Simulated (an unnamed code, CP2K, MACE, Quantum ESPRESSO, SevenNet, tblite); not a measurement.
# Bulk modulus of random rutile alloy of IrO2 and SiO2 (96 atoms) across programs

How stiff is random rutile alloy of IrO2 and SiO2 (96 atoms) under an even change of volume, and do other programs and learned potentials give the same pressure and slope as plane waves?

The results are calculated values.

## Step 1: Set-up

The cell holds 96 atoms (8 Si, 64 O and 24 Ir), with edges of 8.84, 8.84 and 12.13 Å. Recipe: rutile IrO2, 2 x 2 x 4 conventional cells, 8 of 32 Ir sites given to Si at random (x = 0.250), lattice by Vegard's rule (cell 4.418, 4.418, 3.032, 90, 90, 90); every coordinate displaced by a Gaussian of 0.07 Å. Then the atoms were relaxed with MACE MP-0b3 medium in the fixed cell.

Bonds by pair of elements; cutoffs follow the first minimum of g(r), held within bounds set by covalent radii, and pairs that aren't listed don't count as bonded:

```csv
pair A-B,cutoff (Å),bonds,mean length (Å),spread (Å),shortest (Å),B about A,A about B
O-Ir,2.43,144,1.98,0.031,1.91,2.25,6
O-Si,2.16,48,1.81,0.029,1.76,0.75,6
```

## Step 2: The reference input

Quantum ESPRESSO 7.5: Kohn-Sham DFT, PBE, SSSP efficiency 1.3.0 pseudopotentials, plane waves. Its input, pw.in, for the unchanged cell:

```
&control
  calculation = 'scf'
  pseudo_dir = './pseudo'
  outdir = './tmp'
  disk_io = 'none'
  tprnfor = .true.
  tstress = .true.
/
&system
  ibrav = 0
  nat = 96
  ntyp = 3
  ecutwfc = 60
  ecutrho = 480
  nosym = .true.
  occupations = 'smearing'
  smearing = 'fd'
  degauss = 0.003675
/
&electrons
  conv_thr = 4.8e-07
  electron_maxstep = 100
  mixing_beta = 0.2
  mixing_mode = 'local-TF'
  diagonalization = 'david'
/
ATOMIC_SPECIES
Si 28.085 Si.upf
O 15.999 O.upf
Ir 192.217 Ir.upf
CELL_PARAMETERS angstrom
8.83660 0.00000 0.00000
0.00000 8.83660 0.00000
0.00000 0.00000 12.12680
ATOMIC_POSITIONS crystal
Si 0.00384 0.99326 0.99721
Si 0.24294 0.24869 0.12210
O 0.14557 0.14182 0.01302
O 0.34410 0.33810 0.01418
[... 90 atom lines left out ...]
O 0.59592 0.89552 0.87660
O 0.91731 0.60072 0.89081
K_POINTS gamma
```

```console
$ OMP_NUM_THREADS=1 pw.x -in pw.in > output.txt
```

Elapsed: 19 min, on 1 MPI rank of Arm Neoverse V1, shared host; peak memory 3.5 GiB.

It converged with an r.m.s. force component of 0.21 eV/Å and a pressure of 9.2 GPa.

## Step 3: Levels of theory

Every level solves the same cells as single points. CPU time is summed over a level's finished runs, on a host shared with the other runs, so it is rough; the force column is the median over cells of the r.m.s. difference of force components from the reference.

| level | basis or training data | k-points | runs finished | CPU time | peak memory (GiB) | force difference (meV/Å) |
| --- | --- | --- | --- | --- | --- | --- |
| QE, PBE | plane waves, SSSP efficiency, 60/480 Ry | Γ | 3 of 3 | 58 min | 3.6 | reference |
| CP2K double zeta, PBE | DZVP-MOLOPT-SR, GTH-PBE potentials, 600 Ry | Γ | 3 of 3 | - | - | 66 |
| tblite GFN1-xTB | tight binding with its own dispersion term | Γ | 3 of 3 | - | - | 352 |
| MACE MP-0b3 medium | trained on PBE(+U) plane-wave data | - | 3 of 3 | - | - | 209 |
| SevenNet l3i5 | trained on PBE(+U) plane-wave data | - | 3 of 3 | - | - | 346 |

The reference's own r.m.s. force component runs from 183 to 248 meV/Å over these cells. MACE MP-0b3 medium relaxed the atoms, so in the cells that it relaxed its own forces are small, and its entry isn't an independent test there.

## Step 4: Pressure against volume

The cell is scaled evenly, and at each volume MACE MP-0b3 medium relaxes the atoms again before the single points. The unchanged volume is 9.864 Å³ an atom. Pressures in GPa:

```csv
level,-3 %,0,+3 %
"QE, PBE",19.36,9.16,0.50
"CP2K double zeta, PBE",18.21,8.19,-0.33
tblite GFN1-xTB,25.03,16.35,8.90
MACE MP-0b3 medium,21.01,10.75,2.08
SevenNet l3i5,22.86,12.64,3.96
```

Energy less that of the unchanged cell at the same level, in meV an atom:

```csv
level,-3 %,+3 %
"QE, PBE",29.05,-11.43
"CP2K double zeta, PBE",26.47,-8.63
tblite GFN1-xTB,37.70,-22.06
MACE MP-0b3 medium,29.06,-11.63
SevenNet l3i5,32.40,-14.69
```

## Step 5: Moduli

From the three volumes nearest the unchanged one: B from the slope of pressure against ln V and from the curvature of the energy, the pressure that the slope of the energy implies, and the volume change at which the printed pressure crosses zero (a dash if it doesn't within the range).

```csv
level,B from pressures (GPa),B from energies (GPa),printed pressure (GPa),pressure from energies (GPa),zero pressure at (%)
"QE, PBE",314.3,318.0,9.16,10.96,-
"CP2K double zeta, PBE",309.0,322.0,8.19,9.50,+2.9
tblite GFN1-xTB,268.8,282.2,16.35,16.18,-
MACE MP-0b3 medium,315.5,314.6,10.75,11.02,-
SevenNet l3i5,314.9,319.6,12.64,12.75,-
```

As a check by hand on the reference: from -3 to +3 % the pressure falls by 18.86 GPa while ln V grows by 0.0600, a ratio of 314.2 GPa.

## Step 6: Outcome

The plane-wave reference (PBE) gives a bulk modulus of 314.3 GPa from its pressures, at a volume where its pressure is 9.16 GPa, and the pressure stays positive over the whole range. Other programs at PBE: CP2K double zeta, PBE 309.0 GPa (-2 %); its pressure lies -0.97 GPa from the reference's. Learned potentials: MACE MP-0b3 medium 315.5 GPa (+0 %) and SevenNet l3i5 314.9 GPa (+0 %); their pressures lie +1.60 to +3.48 GPa from the reference's.

Tight binding: tblite GFN1-xTB 268.8 GPa (-14 %); its pressure lies +7.19 GPa from the reference's. The moduli are read at one volume but at unlike pressures, and a cell under tension is as a rule softer than one under compression. All slopes lie within 14 % of the reference's, while the pressures at one volume spread over 8.2 GPa, so the levels would settle at unlike volumes. Moduli from the energies run from 282 to 322 GPa, within 10 % of those from pressures.

**Limits.** The atoms follow MACE MP-0b3 medium, not each level's own minimum, so these moduli only approach relaxed ones and hang on that choice. Three points at finite strain give rough moduli, at the given volume rather than at zero pressure. Pressures at a fixed plane-wave cutoff or in a small atom-centred basis hold some basis error. The reference has no spin polarisation, so moments on Ir can't form in it, and no Hubbard term. The reference samples only Γ, in a cell whose shortest periodic width is 9 Å. Spin–orbit coupling is left out, which matters for the levels of the heavy elements. The reference isn't exact: its cutoffs and mesh weren't converged further here. The learned potentials mimic data converged in k, so the sampling error of the reference's coarse mesh counts against them here, while programs on the same mesh share it. Where levels are smeared, the DFT runs use Fermi–Dirac occupations at 580 K (0.05 eV), and energies are free energies.

[Logs are printed without paths, hosts, clocks, repeated set-up lines and the standing remarks that a program may print on its own settings, such as how far it seeks lower states.]

[Hosts, paths, dates, database ids (printed as entryN), source tags and the programs' standing remarks are cut or masked in the printed files.]
